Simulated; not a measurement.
# SnTe2 (model cell, started as rutile), mode at q = (-0.5, -0.5, 0) of 63.9i cm⁻¹, pattern of space group no. 51: energy from the parent against largest atomic shift, fitted and tested on a withheld row

System: SnTe2 (model cell, started as rutile), mode at q = (-0.5, -0.5, 0) of 63.9i cm⁻¹, pattern of space group no. 51, 4 Sn and 8 Te in the cell. Cell as run: a = 4.424, b = 9.981, c = 9.981 Å, angles 90.0, 90.0, 90.0°, 12 atoms. From the study “SnTe2 (model cell, started as rutile): a soft mode frozen in”.

Method: DFT PBE, scalar-relativistic, plane waves, PAW. Settings shared by all rows: cutoff 420 eV, Methfessel-Paxton occupations, smearing width 0.2 eV. Each path keeps the symmetry of its pattern, so a lower phase may lie along a pattern not tried. The q mesh stands for a supercell only 8.8 Å across, so branches between the solved wavevectors are rough. Spin-orbit coupling is left out, which can matter for the heavy elements here. A phonon run warned that its eigensolver left some bands unconverged in a pass. The starting cell was built on a prototype and not taken from a measurement, so the phase need not exist.

Computed values, one withheld:

```csv
largest atomic shift (Å),energy from the parent (meV/atom)
0,0.00
0.04,-0.63
0.08,-2.46
0.14,-7.02
0.22,-14.94
0.32,-24.17
0.45,?
0.6,-9.93
```

Q: Choose a law, fit it, and give the withheld energy from the parent (largest atomic shift = 0.45 Å).

**Law.** Measured from the parent, where it is zero, the energy is expanded in even powers of the amplitude, as for a mode whose two signs are alike. In symbols, E = c2 u² + c4 u⁴ + c6 u⁶, with energy from the parent in meV/atom.

**Fit.** Least squares on 6 rows gives c2 = -385.712, c4 = 1649.29 and c6 = -1818.02.

```csv
largest atomic shift (Å),computed,fit,computed − fit
0.04,-0.63,-0.613,-0.017
0.08,-2.46,-2.401,-0.059
0.14,-7.02,-6.940,-0.080
0.22,-14.94,-15.011,0.071
0.32,-24.17,-24.155,-0.015
0.6,-9.93,-9.930,0.000
```

The quadratic term is negative, so the parent is unstable along this mode; the fit's minimum lies at u = 0.398 Å, 26.9 meV/atom down.

**Prediction.** At largest atomic shift = 0.45 Å the law predicts -25.572 meV/atom. The computed value is -27.86 meV/atom, 2.288 below the prediction (8.9 % of it). The row lies between fitted rows, so this is an interpolation. The miss is 45 times the rms residual of the fit, 0.051.

So the prediction fails: the law follows the fitted rows but not this one.

Wall times in the study that this comes from, which may hold more runs than are used here (PBE, SnTe2, cutoff 420 eV), all on 4 threads of Arm Neoverse V2, shared host:

| run | atoms | k-mesh | q-mesh | runs | wall time |
| --- | --- | --- | --- | --- | --- |
| SCF | 6 | 4×4×4 | – | 1 | 3.4 s |
| cell relaxation | 6 | 6×6×8 | – | 3 | 18 to 64 s each |
| SCF | 6 | 6×6×8 | – | 2 | 6.5 to 7.7 s each |
| DFPT phonons | 6 | 6×6×8 | – | 1 | 2.6 min |
| DFPT phonons | 6 | 6×6×8 | 2×2×2 | 1 | 15 min |
| SCF | 12 | 8×4×4 | – | 8 | 18 to 28 s each |

[Logs are printed without paths, hosts, clocks, repeated set-up lines and the standing remarks that a program may print on its own settings, such as how far it seeks lower states.]

[Hosts, paths, dates, database ids (printed as entryN), source tags and the programs' standing remarks are cut or masked in the printed files.]
